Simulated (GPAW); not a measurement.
# HfGe2N4 monolayer in an electric field, part 2 of 2

How does HfGe2N4 monolayer screen a perpendicular field?

GPAW 26.7.0; GPAW, PAW setups; layer in a repeated cell with vacuum, relaxation of atoms and in-plane cell (the session's first sound run).

So far. Step 5 (In a field): The dipole is now -0.0391 e Å, against 9.7e-4 in the run without a field.

## 8. In a field

Level of this step: GPAW, PAW setups; slab in vacuum (GPAW).

Contents of run.py:

```python
import json
import numpy as np
from ase import Atoms
from gpaw import GPAW, PW
from gpaw.external import ConstantElectricField

slab = Atoms(
    ['N', 'Ge', 'N', 'Hf', 'N', 'Ge', 'N'],
    positions=[
        [-0.00000, 0.00000, 7.00000],
        [-0.00000, 1.79821, 7.60843],
        [-0.00000, 1.79821, 9.49354],
        [-0.00000, 0.00000, 10.72575],
        [-0.00000, 1.79821, 11.95794],
        [-0.00000, 1.79821, 13.84305],
        [-0.00000, 0.00000, 14.45149]],
    cell=[[3.11458, 0.0, 0.0], [-1.55729, 2.69731, 0.0], [0.0, 0.0, 21.4515]],
    pbc=[True, True, False])

slab.calc = GPAW(mode=PW(500), xc='PBE', kpts={'size': (12, 12, 1), 'gamma': True},
                 occupations={'name': 'fermi-dirac', 'width': 0.05}, nbands='200%',
                 convergence={'density': 1e-05}, maxiter=200,
                 poissonsolver={'dipolelayer': 'xy'},
                 external=ConstantElectricField(0.1, [0, 0, 1]),
                 symmetry={'tolerance': 1e-3}, txt='slab.txt')
result = {}
energy = slab.get_potential_energy()
fermi = slab.calc.get_fermi_level()
v = slab.calc.get_electrostatic_potential().mean((0, 1)) - fermi
n = slab.calc.get_pseudo_density().mean((0, 1))
L = slab.cell[2, 2]
z = np.arange(len(v)) * L / len(v)
low, high = slab.positions[:, 2].min(), slab.positions[:, 2].max()
below, above = np.interp([low - 4.8, high + 4.8], z, v)
slopes = [np.interp(x, z, np.gradient(v, z)) for x in (low - 4.8, high + 4.8)]
eps = np.array([[slab.calc.get_eigenvalues(k, s) for k in range(len(slab.calc.get_ibz_k_points()))]
                for s in range(slab.calc.get_number_of_spins())]) - fermi
top, bottom = eps[eps < 0].max(), eps[eps > 0].min()
dipole = slab.get_dipole_moment()[2]
print(f'energy {energy:.4f} eV, Fermi level {fermi:.4f} eV, dipole {dipole:.5f} e A')
print(f'potential 4.8 A off the faces, from the Fermi level: lower {below:.4f} eV, upper {above:.4f} eV')
print(f'slope of the potential there: lower {slopes[0]:.5f}, upper {slopes[1]:.5f} eV/A')
print(f'nearest levels on the mesh: {top:.4f} and {bottom:.4f} eV')
print('magnetic moment', round(slab.get_magnetic_moment(), 3))
result.update(energy=energy, fermi=fermi, dipole=dipole, below=below, above=above, slopes=slopes, edges=[top, bottom],
              z=z.tolist(), v=v.tolist(), n=n.tolist(), positions=slab.positions.tolist(),
              forces=slab.get_forces(apply_constraint=False).tolist(), moments=slab.get_magnetic_moments().tolist())
json.dump(result, open('result.json', 'w'))
```

The run is started by

```console
> OMP_NUM_THREADS=1 OPENBLAS_NUM_THREADS=1 python run.py
```

The log of the run:

```text
energy -50.7888 eV, Fermi level 0.7223 eV, dipole 0.03907 e A
potential 4.8 A off the faces, from the Fermi level: lower 6.4287 eV, upper 5.5871 eV
slope of the potential there: lower -0.00109, upper 0.00108 eV/A
nearest levels on the mesh: -0.8736 and 0.8151 eV
magnetic moment 0.0
```

Run time: 2.5 min. Hardware: 1 thread of INTEL XEON PLATINUM 8581C at 2.30GHz (Emerald Rapids), shared host; peak memory 0.59 GiB.

The electrostatic potential energy of an electron (without an applied field's), less the Fermi level, planar mean oscillates, so the rows of the table below give means over windows of 1.05 Å about each position, cut where the curve ends. Its maxima inside the range that stand out by 2 % of the span (Å: eV): 8.8: 1.43, 9.9: -7.42, 11.6: -7.58, 12.6: 1.07. Its minima: 7.6: -21.0, 9.5: -10.7, 10.7: -24.5, 12.0: -10.9, 13.9: -21.6.

Table of electrostatic potential energy of an electron (without an applied field's), less the Fermi level, planar mean by z; means over each step:

| z (Å) | electrostatic potential energy of an electron (without an applied field's), less the Fermi level, planar mean (eV) |
| --- | --- |
| 0.53 | 6.35 |
| 1.58 | 6.43 |
| 2.63 | 6.43 |
| 3.68 | 6.43 |
| 4.73 | 6.39 |
| 5.78 | 5.46 |
| 6.83 | -9.99 |
| 7.88 | -13.5 |
| 8.93 | -1.64 |
| 9.98 | -11.4 |
| 11.03 | -17.5 |
| 12.08 | -6.04 |
| 13.13 | -5.16 |
| 14.18 | -18.6 |
| 15.23 | 1.43 |
| 16.28 | 5.45 |
| 17.33 | 5.58 |
| 18.38 | 5.59 |
| 19.43 | 5.59 |
| 20.48 | 5.59 |

The dipole is now 0.0391 e Å, against 9.7e-4 in the run without a field.

## 9. Field on

run.py: that of step 8 with these lines changed.

```diff
@@ -23,3 +23,3 @@
                  poissonsolver={'dipolelayer': 'xy'},
-                 external=ConstantElectricField(0.1, [0, 0, 1]),
+                 external=ConstantElectricField(0.2, [0, 0, 1]),
                  symmetry={'tolerance': 1e-3}, txt='slab.txt')
```

The log of the run:

```text
energy -50.7946 eV, Fermi level 0.7210 eV, dipole 0.07816 e A
potential 4.8 A off the faces, from the Fermi level: lower 6.8516 eV, upper 5.1681 eV
slope of the potential there: lower -0.00110, upper 0.00108 eV/A
nearest levels on the mesh: -0.8692 and 0.8134 eV
magnetic moment 0.0
```

Wall time 2.6 min (1 thread); peak memory 0.59 GiB.

The electrostatic potential energy of an electron (without an applied field's), less the Fermi level, planar mean oscillates, so the rows of the table below give means over windows of 1.05 Å about each position, cut where the curve ends. Its maxima inside the range that stand out by 2 % of the span (Å: eV): 0.5: 6.85, 8.8: 1.61, 9.9: -7.34, 11.6: -7.66, 12.6: 0.897. Its minima: 7.6: -20.7, 9.5: -10.6, 10.7: -24.5, 12.0: -11.0, 13.9: -21.9.

The electrostatic potential energy of an electron (without an applied field's), less the Fermi level, planar mean by z; means over each step:

| z (Å) | electrostatic potential energy of an electron (without an applied field's), less the Fermi level, planar mean (eV) |
| --- | --- |
| 0.53 | 6.70 |
| 1.58 | 6.85 |
| 2.63 | 6.85 |
| 3.68 | 6.85 |
| 4.73 | 6.81 |
| 5.78 | 5.86 |
| 6.83 | -9.65 |
| 7.88 | -13.3 |
| 8.93 | -1.47 |
| 9.98 | -11.4 |
| 11.03 | -17.6 |
| 12.08 | -6.17 |
| 13.13 | -5.38 |
| 14.18 | -18.9 |
| 15.23 | 1.05 |
| 16.28 | 5.03 |
| 17.33 | 5.16 |
| 18.38 | 5.17 |
| 19.43 | 5.17 |
| 20.48 | 5.17 |

The dipole is now 0.0782 e Å, against 9.7e-4 in the run without a field.

## 10. Field on

run.py: that of step 9 with these lines changed.

```diff
@@ -23,3 +23,3 @@
                  poissonsolver={'dipolelayer': 'xy'},
-                 external=ConstantElectricField(0.2, [0, 0, 1]),
+                 external=ConstantElectricField(0.3, [0, 0, 1]),
                  symmetry={'tolerance': 1e-3}, txt='slab.txt')
```

The log of the run:

```text
energy -50.8044 eV, Fermi level 0.7235 eV, dipole 0.11725 e A
potential 4.8 A off the faces, from the Fermi level: lower 7.2712 eV, upper 4.7457 eV
slope of the potential there: lower -0.00111, upper 0.00108 eV/A
nearest levels on the mesh: -0.8667 and 0.8059 eV
magnetic moment 0.0
```

It took 2.7 min on 1 thread; peak memory 0.59 GiB.

The electrostatic potential energy of an electron (without an applied field's), less the Fermi level, planar mean oscillates, so the rows of the table below give means over windows of 1 Å about each position, cut where the curve ends. Its maxima inside the range that stand out by 2 % of the span (Å: eV): 0.5: 7.27, 8.8: 1.78, 9.9: -7.26, 11.6: -7.74, 12.6: 0.716. Its minima: 7.6: -20.5, 9.6: -10.5, 10.7: -24.5, 12.0: -11.2, 13.9: -22.2.

The electrostatic potential energy of an electron (without an applied field's), less the Fermi level, planar mean by z; means over each step:

| z (Å) | electrostatic potential energy of an electron (without an applied field's), less the Fermi level, planar mean (eV) |
| --- | --- |
| 0 | 6.79 |
| 1 | 7.27 |
| 2 | 7.27 |
| 3 | 7.27 |
| 4 | 7.26 |
| 5 | 7.18 |
| 6 | 5.28 |
| 7 | -13.2 |
| 8 | -10.7 |
| 9 | -1.81 |
| 10 | -11.4 |
| 11 | -18.1 |
| 12 | -7.04 |
| 13 | -3.42 |
| 14 | -19.9 |
| 15 | -3.02 |
| 16 | 4.44 |
| 17 | 4.73 |
| 18 | 4.74 |
| 19 | 4.75 |
| 20 | 4.75 |
| 21 | 4.90 |

The dipole is now 0.117 e Å, against 9.7e-4 in the run without a field.

## 11. The series

The members are put on one axis.

This step: induced dipole against applied field (GPAW 26.7.0).

Table of dipole along the normal by field:

| field (V/Å) | dipole along the normal (e·Å) |
| --- | --- |
| -0.200 | -0.0782 |
| -0.100 | -0.0391 |
| -0.050 | -0.0195 |
| 0.000 | 9.7e-4 |
| 0.050 | 0.0195 |
| 0.100 | 0.0391 |
| 0.200 | 0.0782 |
| 0.300 | 0.117 |

## 12. Outcome

```yaml
work_function_upper_and_lower_face_fermi_level_placed_in_the_gap_by_the_smearing: 6.009 and 6.003 eV
ionisation_energy_from_the_upper_face_highest_filled_level_on_the_mesh: 6.89 eV
electron_affinity_from_the_upper_face_lowest_empty_kohn_sham_level_on_the_mesh: 5.19 eV
dipole_along_the_normal: 9.7e-4 e Å, near the numerical noise
induced_dipole_per_field: 0.391 e Å per V/Å
out_of_plane_polarisability_per_area_alpha_eps_0_a: 8.42 Å
```

What this shows: The field induces 0.391 e Å per V/Å, a polarisable thickness α/(ε0 A) of 8.42 Å beside 7.45 Å between the outermost nuclei. A perfect conductor would give the distance between its two image planes; a dielectric of thickness t gives t(1 - 1/ε). The levels nearest the Fermi level on the mesh lie 1.69 eV apart, so the slab is gapped there: the smearing puts the Fermi level inside the gap, and from either face the ionisation energy is the work function plus 0.88 eV. Both are Kohn-Sham levels on the mesh, and semilocal gaps are too small, so the affinity tends to come out too large and the ionisation energy too small. The induced dipole is linear in the field over this range. The starting lattice was a guess from atomic radii; the relaxation moved it by 3 %. With elements this heavy, spin-orbit coupling can move band edges by tenths of an eV. The small printed dipole stands for a step of -21 meV from the lower to the upper face, and the probes find 6.0 meV; values this small are near the numerical noise of both. The layer's cell and atoms come from the relaxation; spin-orbit coupling and temperature are left out.

[Logs are printed without paths, hosts, clocks, repeated set-up lines and the standing remarks that a program may print on its own settings, such as how far it seeks lower states.]

[Hosts, paths, dates, database ids (printed as entryN), source tags and the programs' standing remarks are cut or masked in the printed files.]
